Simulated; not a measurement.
**Metal on semiconductor: SiC/MoS2/MgB2**

Is SiC/MoS2/MgB2 a contact for electrons or for holes? The semiconductor is SiC zinc blende(111), undoped, with its far face capped by hydrogen, and the metal is MgB2 AlB2(0001), with MoS2 3R layers between them (two layers in the relaxed core). After relaxation the nearest pair at the metal is Mg–S at 2.47 Å, along the normal. The common net has a side of 3.097 Å, which strains the semiconductor by +0.0 %, the layer between by -2.3 % and the metal by +0.9 %, against typed lattice constants near PBE's. The first steps treat the bulk crystals alone.

Main program and level: unnamed code; PBE+D3(BJ) DFT, plane waves, PAW files, in the first sound run; inputs show where later runs differ.

This is a report of a sequence of runs, with most program output left out.

## (1) Set-up

Symmetry: F-43m, No. 216, cubic system. The conventional cell has a = 4.380 Å, b = 4.380 Å, c = 4.380 Å, α = 90.00°, β = 90.00°, γ = 90.00°. Nearest to Si lie 4 C at 1.90 Å. Nearest to C lie 4 Si at 1.90 Å. Farther neighbours are not listed.

## (2) Layer spacing of the electrode, 6 atoms, electrode SiC zinc blende(111)

The electrode is held to the junction's net and relaxed along the normal; its spacing is used for the ideal lead layers.

Input file input.yaml:

```yaml
crystal:
  lattice:
    - [3.097, 0.0, 0.0]
    - [-1.5485, 2.6820806755, 0.0]
    - [0.0, 0.0, 7.5866014998]
  atoms:
    - { symbol: Si, position: [0.0, 0.0, 0.0] }
    - { symbol: C, position: [0.0, 0.0, 0.25] }
    - { symbol: Si, position: [0.3333333333, 0.6666666667, 0.3333333333] }
    - { symbol: C, position: [0.3333333333, 0.6666666667, 0.5833333333] }
    - { symbol: Si, position: [0.6666666667, 0.3333333333, 0.6666666667] }
    - { symbol: C, position: [0.6666666667, 0.3333333333, 0.9166666667] }
kpoints:
  mp_grid: { grid: [12, 12, 4] }
scf:
  occupations: { method: fermi_dirac, width: 0.1 }
  max_iter: 150
hamiltonian:
  xc: pbe
  dispersion: d3bj
relax:
  f_tol: 0.01
  max_steps: 40
  cell: { fix: [a, b, angles] }
```

Launch:

```sh
> dft run input.yaml --threads 4 --pin off --max-ram 16384MiB --backend cpu --events-out ev --progress --plain --runs-dir out
```

Elapsed: 7.8 s, on 4 threads of Intel Xeon Platinum 8488C (Sapphire Rapids), shared host; peak memory 0.49 GiB.

Step by step:

```tsv
step	energy less that of the first step (eV)	largest force component (eV/Å)	pressure (GPa)	volume (Å³)
1	0.0000	0.0006	-4.55	63.02
2	-0.0081	0.0577	-3.05	62.56
3	-0.0085	0.0365	-2.80	62.49
4	-0.0087	0.0000	-2.76	62.48
5*	-0.0078	0.0000	-2.78	62.48
```

Relaxation steps marked * repeat the geometry before them on a plane-wave basis chosen anew for their cell, so energy and pressure can jump there.

Forces are held to the 18 operations that the run works with; a distortion that breaks them can't arise in this run.

```tsv
cell as run	before	after	change
a (Å)	3.097	3.097	-0.0 %
b (Å)	3.097	3.097	-0.0 %
c (Å)	7.587	7.522	-0.9 %
volume (Å³/atom)	10.50	10.41	-0.9 %
```

The relaxed structure:

```xyz
6
Lattice="3.0970 0.0000 0.0000 -1.5485 2.6821 0.0000 0.0000 0.0000 7.5221" Properties=species:S:1:pos:R:3 pbc="T T T"
Si    0.0000    0.0000   -0.0021
C     0.0000    0.0000    1.8826
Si    0.0000    1.7881    2.5053
C     0.0000    1.7881    4.3900
Si    1.5485    0.8940    5.0126
C     1.5485    0.8940    6.8973
```

Numbers from this step:

- free energy: -2663.2686 eV
- Fermi energy: 10.18 eV
- pressure: -2.779 GPa

The relaxation ends with a largest force component of 2.4e-5 eV/Å.

## (3) Layer spacing of the electrode, 3 atoms, electrode MgB2 AlB2(0001)

System of this step: MgB2. The structure is hexagonal, space group P6/mmm (No. 191). The conventional cell has a = 3.097 Å, b = 3.097 Å, c = 3.508 Å, α = 90.00°, β = 90.00°, γ = 120.00°. Nearest to Mg lie 12 B at 2.50 Å. B has 3 B at 1.79 Å and 6 Mg at 2.50 Å nearest. Farther neighbours are not listed.

input.yaml, the sections that differ from step 2:

```yaml
crystal:
  lattice:
    - [3.097, 0.0, 0.0]
    - [-1.5485, 2.6820806755, 0.0]
    - [0.0, 0.0, 3.5082680782]
  atoms:
    - { symbol: Mg, position: [0.0, 0.0, 0.0] }
    - { symbol: B, position: [0.3333333333, 0.6666666667, 0.5] }
    - { symbol: B, position: [0.6666666667, 0.3333333333, 0.5] }
kpoints:
  mp_grid: { grid: [12, 12, 9] }
# scf, hamiltonian, relax: as in step 2
```

Elapsed: 1.5 s, on 4 threads; peak memory 0.39 GiB.

The steps of the relaxation:

```tsv
step	energy less that of the first step (eV)	largest force component (eV/Å)	pressure (GPa)	volume (Å³)
1	0.0000	0.0000	-6.62	29.14
2	-0.0069	0.0000	-5.08	28.70
3	-0.0069	0.0000	-4.96	28.67
4*	-0.0065	0.0000	-4.98	28.67
```

Relaxation steps marked * repeat the geometry before them on a plane-wave basis chosen anew for their cell, so energy and pressure can jump there.

The run keeps the 24 symmetry operations that it works with, so distortions that break them were not tested.

```tsv
conventional cell, symmetrised	before	after	change
a (Å)	3.097	3.097	-0.0 %
b (Å)	3.097	3.097	-0.0 %
c (Å)	3.508	3.451	-1.6 %
volume (Å³/atom)	9.71	9.56	-1.6 %
```

The relaxed structure:

```cif
data_structure
_symmetry_space_group_name_H-M 'P 1'
_symmetry_Int_Tables_number 1
_cell_length_a 3.0970
_cell_length_b 3.0970
_cell_length_c 3.4512
_cell_angle_alpha 90.000
_cell_angle_beta 90.000
_cell_angle_gamma 120.000
_cell_volume 28.67
loop_
_atom_site_label
_atom_site_type_symbol
_atom_site_fract_x
_atom_site_fract_y
_atom_site_fract_z
_atom_site_occupancy
Mg1 Mg 0.00000 0.00000 0.00000 1
B2 B 0.33333 0.66667 0.50000 1
B3 B 0.66667 0.33333 0.50000 1
```

Numbers from this step:

- free energy: -2236.8818 eV
- Fermi energy: 9.310 eV
- pressure: -4.978 GPa

The cell shrank by 1.6 % in volume.

## (4) Relaxation

System of this step: SiC/MoS2/MgB2. The cell holds 20 atoms: 3 C, 3 Si, 4 S, 2 Mo, 3 Mg, 4 B and 1 H. Cell: a = 3.097 Å, b = 3.097 Å, c = 43.760 Å, α = 90.0°, β = 90.0°, γ = 120.0°. Vacuum lies along c.

The bonds at the contact set its dipole, and with it the barrier heights, so the interface is relaxed first in a short slab. The dipole correction removes the field between the unlike outer faces.

Input file input.yaml:

```yaml
crystal:
  lattice:
    - [3.097, 0.0, 0.0]
    - [-1.5485, 2.6820806755, 0.0]
    - [0.0, 0.0, 43.7598206145]
  atoms:
    - { symbol: C, position: [0.0, 0.0, 0.1828161059] }
    - { symbol: Si, position: [0.33333333, 0.66666667, 0.1972635324] }
    - { symbol: C, position: [0.33333333, 0.66666667, 0.2406058119] }
    - { symbol: Si, position: [0.66666667, 0.33333333, 0.2550532384] }
    - { symbol: C, position: [0.66666667, 0.33333333, 0.2983955178] }
    - { symbol: Si, position: [0.0, 0.0, 0.3128429443] }
    - { symbol: S, position: [0.0, 0.0, 0.3791137827] }
    - { symbol: Mo, position: [0.66666667, 0.33333333, 0.4147629234] }
    - { symbol: S, position: [0.0, 0.0, 0.450412064] }
    - { symbol: S, position: [0.66666667, 0.33333333, 0.5192727973] }
    - { symbol: Mo, position: [0.33333333, 0.66666667, 0.5549219379] }
    - { symbol: S, position: [0.66666667, 0.33333333, 0.5905710786] }
    - { symbol: Mg, position: [0.66666667, 0.33333333, 0.656841917] }
    - { symbol: B, position: [0.0, 0.0, 0.6969274112] }
    - { symbol: B, position: [0.33333333, 0.66666667, 0.6969274112] }
    - { symbol: Mg, position: [0.66666667, 0.33333333, 0.7370129055] }
    - { symbol: B, position: [0.0, 0.0, 0.7770983998] }
    - { symbol: B, position: [0.33333333, 0.66666667, 0.7770983998] }
    - { symbol: Mg, position: [0.66666667, 0.33333333, 0.8171838941] }
    - { symbol: H, position: [0.0, 0.0, 0.1576788913] }
kpoints:
  mp_grid: { grid: [8, 8, 1] }
scf:
  occupations: { method: fermi_dirac, width: 0.1 }
  max_iter: 150
hamiltonian:
  xc: pbe
  dispersion: d3bj
efield:
  axis: 3
  dipole_correction: true
relax:
  f_tol: 0.04
  max_steps: 60
output:
  forces: true
```

Wall time 57 s (4 threads); peak memory 1.1 GiB.

This run has no spin polarisation although its electron count is odd.

Relaxation path:

```tsv
step	energy less that of the first step (eV)	largest force component (eV/Å)
1	0.0000	1.1045
2	-0.2930	0.5035
3	-0.5284	0.4509
4	-0.4968	2.0031
5	-0.6135	0.3696
6	-0.6552	0.1072
7	-0.6830	0.1586
8	-0.7182	0.1540
9	-0.7187	0.1111
10	-0.7257	0.0372
11	-0.7257	0.0372
```

Relaxation step 4 was tried and not accepted.

The run keeps the 6 symmetry operations that it works with, so distortions that break them were not tested.

The atoms that moved most (Å):

```tsv
atom	dx	dy	dz	length
Mg19	0.000	0.000	-0.824	0.824
B17	0.000	0.000	-0.724	0.724
B18	0.000	0.000	-0.723	0.723
C1	0.000	0.000	0.720	0.720
H20	0.000	0.000	0.715	0.715
Si2	0.000	0.000	0.678	0.678
C3	0.000	0.000	0.671	0.671
Mg16	0.000	0.000	-0.660	0.660
```

Final coordinates:

```cif
data_structure
_symmetry_space_group_name_H-M 'P 1'
_symmetry_Int_Tables_number 1
_cell_length_a 3.0970
_cell_length_b 3.0970
_cell_length_c 43.7598
_cell_angle_alpha 90.000
_cell_angle_beta 90.000
_cell_angle_gamma 120.000
_cell_volume 363.49
loop_
_atom_site_label
_atom_site_type_symbol
_atom_site_fract_x
_atom_site_fract_y
_atom_site_fract_z
_atom_site_occupancy
C1 C 0.00000 0.00000 0.19928 1
Si2 Si 0.33333 0.66667 0.21277 1
C3 C 0.33333 0.66667 0.25595 1
Si4 Si 0.66667 0.33333 0.26979 1
C5 C 0.66667 0.33333 0.31342 1
Si6 Si 0.00000 0.00000 0.32652 1
S7 S 0.00000 0.00000 0.37734 1
Mo8 Mo 0.66667 0.33333 0.41517 1
S9 S 0.00000 0.00000 0.45151 1
S10 S 0.66667 0.33333 0.51771 1
Mo11 Mo 0.33333 0.66667 0.55401 1
S12 S 0.66667 0.33333 0.59098 1
Mg13 Mg 0.66667 0.33333 0.64750 1
B14 B 0.00000 0.00000 0.68274 1
B15 B 0.33333 0.66667 0.68270 1
Mg16 Mg 0.66667 0.33333 0.72194 1
B17 B 0.00000 0.00000 0.76055 1
B18 B 0.33333 0.66667 0.76057 1
Mg19 Mg 0.66667 0.33333 0.79835 1
H20 H 0.00000 0.00000 0.17402 1
```

Numbers from this step:

```
free energy  : -22603.2190 eV
Fermi energy : 6.556 eV
```

The largest force component on a free atom ends at 0.037 eV/Å. At one or more of this run's solves the program warned of density in the dipole ramp over its bound, where dipole, forces and levels can be off.

## (5) T(E) from the semiconductor into the metal, atomic planes in the barrier 3, gap between the electrodes 7.97 Å

This step: PBE DFT, plane waves, PAW files; ballistic transmission by layer matching between semi-infinite leads.

System of this step: SiC/MoS2/MgB2. The cell holds 36 atoms: 7 C, 7 Si, 2 S, 1 Mo, 6 Mg, 12 B and 1 H. Its edges and angles: a = 3.097 Å, b = 3.097 Å, c = 57.500 Å, α = 90.0°, β = 90.0°, γ = 120.0°. Regions: left electrode, 14 atoms (7 C and 7 Si); barrier, 3 atoms (2 S and 1 Mo); right electrode, 18 atoms (6 Mg and 12 B). Vacuum lies along c.

The semiconductor is one lead and the metal the other. The lead's open channels mark its band edges against the Fermi level.

Input file input.yaml:

```yaml
crystal:
  lattice:
    - [3.097, 0.0, 0.0]
    - [-1.5485, 2.6820806755, 0.0]
    - [0.0, 0.0, 57.5001588826]
  atoms:
    - { symbol: C, position: [0.66666667, 0.33333333, 0.140869176] }
    - { symbol: Si, position: [0.0, 0.0, 0.1516974666] }
    - { symbol: C, position: [0.0, 0.0, 0.1844752514] }
    - { symbol: Si, position: [0.33333333, 0.66666667, 0.195303542] }
    - { symbol: C, position: [0.33333333, 0.66666667, 0.2280813269] }
    - { symbol: Si, position: [0.66666667, 0.33333333, 0.2389096175] }
    - { symbol: C, position: [0.66666667, 0.33333333, 0.2716874023] }
    - { symbol: Si, position: [0.0, 0.0, 0.2825156929] }
[... 24 atom lines left out ...]
    - { symbol: Mg, position: [0.0, 0.0, 0.8482507746] }
    - { symbol: B, position: [0.33333333, 0.66666667, 0.878261206] }
    - { symbol: B, position: [0.66666667, 0.33333333, 0.878261206] }
    - { symbol: H, position: [0.66666667, 0.33333333, 0.121738794] }
kpoints:
  mp_grid: { grid: [12, 12, 1] }
scf:
  occupations: { method: fermi_dirac, width: 0.1 }
  max_iter: 150
hamiltonian:
  xc: pbe
efield:
  axis: 3
  dipole_correction: true
output:
  transmission:
    kmesh: [18, 18]
    e_range: [-2.5, 2.5]
    de: 0.05
    leads: [[5, 7], [26, 29]]
  dos: { projected: true, e_range: [-6, 5], de: 0.05 }
  write_potential: true
  write_density: true
  volumetric_format: npy
  elf: true
```

Wall time 89 s (4 threads); peak memory 2.4 GiB.

This step gave:

| Quantity | Value |
| --- | --- |
| free energy | -26402.1199 eV |
| Fermi energy | 7.228 eV |
| level to which the leads are filled | 0 eV from the Fermi level |
| transmission at the Fermi level (a spin, zone mean) | 4.20e-4 |
| channels of the lower lead | 0.02778 |
| channels of the upper lead | 0.7901 |
| potential step in the lower lead | 130.7 meV |
| potential step in the upper lead | 31.4 meV |

One spin. Table of transmission, zone mean by energy, zero at the Fermi level:

energy (eV), transmission, zone mean and a bar:
```
   -2.450      0.030 ####
   -2.400      0.004 #
   -2.200      0.000 
   -2.000      0.000 
   -1.800      0.000 
   -1.600      0.000 
   -1.400      0.000 
   -1.200      0.000 
   -1.000      0.000 
   -0.800      0.000 
   -0.600      0.000 
   -0.400      0.000 
   -0.200      0.000 
    0.000      0.000 
    0.200      0.001 
    0.400      0.002 
    0.600      0.003 
    0.800      0.005 #
    1.000      0.035 ####
    1.150      0.043 #####
    1.200      0.036 ####
    1.400      0.023 ###
    1.600      0.051 ######
    1.800      0.186 #######################
    1.900      0.244 ##############################
    2.000      0.139 #################
    2.200      0.081 ##########
    2.400      0.075 #########
```

One spin. Open channels, zone mean against energy, zero at the Fermi level:

```tsv
energy (eV)	lower lead	upper lead
-2.50	1.03	0.991
-2.35	0.806	1.12
-2.25	0.713	0.972
-2.10	0.583	1
-1.95	0.435	1.01
-1.80	0.324	0.948
-1.70	0.213	0.910
-1.55	0.102	0.873
-1.40	0	0.873
-1.30	0	0.873
-1.15	0	0.938
-1.00	0	0.901
-0.90	0	0.920
-0.75	0	0.883
-0.60	0	0.846
-0.45	0	0.864
-0.35	0	0.938
-0.20	0	0.846
-0.05	0.00926	0.827
0.00	0.0278	0.790
0.05	0.0278	0.790
0.20	0.0648	0.846
0.35	0.102	0.704
0.45	0.120	0.639
0.60	0.139	0.639
0.75	0.176	0.651
0.90	0.213	0.596
1.00	0.269	0.596
1.15	0.306	0.577
1.30	0.343	0.633
1.40	0.343	0.596
1.55	0.472	0.633
1.70	0.528	0.633
1.80	0.528	0.633
1.95	0.602	0.670
2.10	0.602	0.657
2.25	0.676	0.679
2.35	0.75	0.753
2.50	0.861	0.827
```

Transmission over k1 and k2. At 0.0000 eV from the Fermi level.

Ten even steps from '_' (0.00 × 1e-2) to '@' (3.21 × 1e-2):
```
__::______________::________________
____________________________________
____________________________________
____________________________________
____________________________________
____________________________________
____________________________________
____________________________________
@@::______________________________::
____________________________________
____________________________________
____________________________________
____________________________________
____________________________________
____________________________________
____________________________________
__________________::______________::
@@________________@@________________
```
Columns: k1 (b1) from -0.5 to 0.444; rows upwards: k2 (b2) from -0.5 to 0.444.

Projected DOS an atom over height of the atomic layer and energy from the Fermi level. Layers: H C Si C Si C Si C Si C Si C Si C Si S Mo S Mg B2 Mg B2 Mg B2 Mg B2 Mg B2 Mg B2; projections on atoms miss part of the total, and the computed bands can run out at the top of the range; a column is the mean of 2 neighbouring layers, the last of those left over.

Values in states/eV, 22 rows by 15 columns, each cell a mean:
```
0.14 0.30 0.24 0.25 0.29 0.31 0.30 0.26 0.14 0.23 0.15 0.15 0.12 0.19 0.13
0.20 0.34 0.27 0.28 0.27 0.30 0.31 0.21 0.09 0.15 0.15 0.17 0.16 0.16 0.13
0.20 0.33 0.32 0.30 0.27 0.25 0.34 0.40 0.23 0.11 0.08 0.10 0.11 0.11 0.12
0.14 0.23 0.28 0.33 0.32 0.28 0.37 0.45 0.31 0.14 0.08 0.10 0.11 0.11 0.13
0.14 0.17 0.18 0.17 0.19 0.22 0.27 0.35 0.32 0.18 0.10 0.09 0.09 0.07 0.07
0.11 0.12 0.14 0.14 0.14 0.14 0.16 0.26 0.47 0.17 0.11 0.10 0.07 0.06 0.07
0.02 0.07 0.11 0.10 0.12 0.14 0.16 0.33 1.10 0.16 0.08 0.06 0.07 0.06 0.04
0.01 0.04 0.07 0.07 0.07 0.09 0.10 0.25 0.96 0.10 0.08 0.06 0.10 0.09 0.14
0.01 0.03 0.05 0.06 0.06 0.08 0.13 0.48 1.54 0.15 0.07 0.08 0.06 0.10 0.22
0.00 0.00 0.01 0.01 0.02 0.04 0.08 0.26 0.67 0.16 0.13 0.17 0.15 0.16 0.20
0.00 0.00 0.00 0.01 0.01 0.03 0.09 0.23 0.65 0.17 0.18 0.18 0.16 0.17 0.28
0.00 0.00 0.00 0.00 0.00 0.00 0.02 0.07 0.24 0.20 0.24 0.22 0.25 0.21 0.29
0.04 0.02 0.01 0.01 0.00 0.00 0.00 0.00 0.02 0.17 0.26 0.21 0.24 0.19 0.32
0.17 0.13 0.13 0.13 0.08 0.03 0.01 0.03 0.19 0.18 0.24 0.25 0.24 0.24 0.28
0.24 0.29 0.34 0.33 0.28 0.16 0.05 0.10 0.57 0.27 0.33 0.34 0.33 0.35 0.28
0.34 0.53 0.56 0.52 0.47 0.37 0.15 0.23 0.80 0.33 0.23 0.26 0.24 0.25 0.19
0.35 0.59 0.52 0.49 0.58 0.51 0.29 0.29 0.90 0.30 0.24 0.24 0.26 0.26 0.16
0.32 0.63 0.49 0.56 0.52 0.60 0.44 0.40 0.79 0.28 0.24 0.22 0.23 0.23 0.19
0.32 0.58 0.50 0.53 0.51 0.55 0.53 0.50 0.79 0.24 0.20 0.20 0.21 0.20 0.14
0.35 0.50 0.56 0.53 0.54 0.55 0.64 0.56 0.73 0.19 0.19 0.20 0.19 0.21 0.12
0.33 0.35 0.39 0.36 0.40 0.44 0.58 0.51 0.77 0.25 0.17 0.17 0.17 0.18 0.16
0.41 0.32 0.36 0.36 0.37 0.38 0.48 0.43 0.73 0.16 0.16 0.16 0.15 0.15 0.16
```
Columns: height of the atomic layer (Å) from 7.55 to 49.6 (not evenly spaced); rows upwards: energy from the Fermi level (eV) from -6 to 5.

Electrostatic potential energy in the ca plane at fractional y = 0.333, with atoms of C and Si and Mo and B and H within 0.2 Å of it. With pseudopotentials it is smooth inside the atoms' cores, unlike the true potential.

Values in eV, 5 rows by 16 columns, each cell a mean:
```
  8   7  -9 -36   0   8   8   6  -3  -4   6   5 -11   6   6  -5
  9   9 -22 -53  -6   9   9   7 -23 -25   8   1 -44   3   7 -29
  8   7  -9 -37   0   8   8   6  -4  -4   6   5 -12   6   6  -6
  5   1   3   1   2   3   6   1   5   5   2   5   5   4   2   5
  5   0   3   2   2   3   6   1   5   6   2   5   5   4   2   6
```
Columns run along c (16.0 Å, from fractional 0.43 to 0.70 of the cell; values clipped at the 3rd and 97th percentile), rows up along a (3.1 Å). Atoms in or near the plane, at fractional coordinates: Mo at (0.48, 0.67), B at (0.58, 0.67), B at (0.64, 0.67), B at (0.70, 0.67).

ELF in the ca plane at fractional y = 0.333, with atoms of C and Si and Mo and B and H within 0.2 Å of it. It is the smooth field of the valence electrons, not physical close to the nuclei.

Ten even steps from '0' (0.01) to '9' (0.88), each cell a mean:
```
78998411356424652355431112367888741147888762
97578400012247776222100124566325652256523663
95047400001268468311000124664002552356200464
97678410122247776222100124566445752257544663
67898411356423652366532111367888741147888862
24676434688742223688764100036777510025777640
02343345789853334788874100025666410014666530
25776434678742222688763100136787620025777741
```
Columns run along c (16.0 Å, from fractional 0.39 to 0.67 of the cell), rows up along a (3.1 Å). Atoms in or near the plane, at fractional coordinates: C at (0.40, 0.67), Mo at (0.48, 0.67), B at (0.58, 0.67), B at (0.64, 0.67).

Valence density in the ca plane at fractional y = 0.333, with atoms of C and Si and Mo and B and H within 0.2 Å of it. It is the smooth field of the valence electrons, not physical close to the nuclei.

Ten even steps from '0' (0.0 e/Å³) to '9' (1.8 e/Å³), each cell a mean:
```
00000000000000000012344210011110011221112454
00000000000000000145797310000000001111235896
00000000000000000399998410000000001100247997
00000000000000000135687310000000001211235786
00000000000000000001244210011110011222112343
00000000000000000000122111123321112221000122
00000000000000000000011111134421112221000111
00000000000000000000122111123321112221101122
```
Columns run along c (16.0 Å, from fractional 0.01 to 0.29 of the cell), rows up along a (3.1 Å). Atoms in or near the plane, at fractional coordinates: C at (0.14, 0.67), Si at (0.24, 0.67), C at (0.27, 0.67), H at (0.12, 0.67).

The semiconductor's channels close between -1.45 and -0.10 eV. In the worse lead the potential repeats within 131 meV, which the program flags as too much for a lead, so a field runs through the lead, as a polar stacking gives, or the lead is short. At one or more of this run's solves the program warned of density in the dipole ramp over its bound, where dipole, forces and levels can be off.

[end of part 1 of 2]

[Logs are printed without paths, hosts, clocks, repeated set-up lines and the standing remarks that a program may print on its own settings, such as how far it seeks lower states.]

[Hosts, paths, dates, database ids (printed as entryN), source tags and the programs' standing remarks are cut or masked in the printed files.]
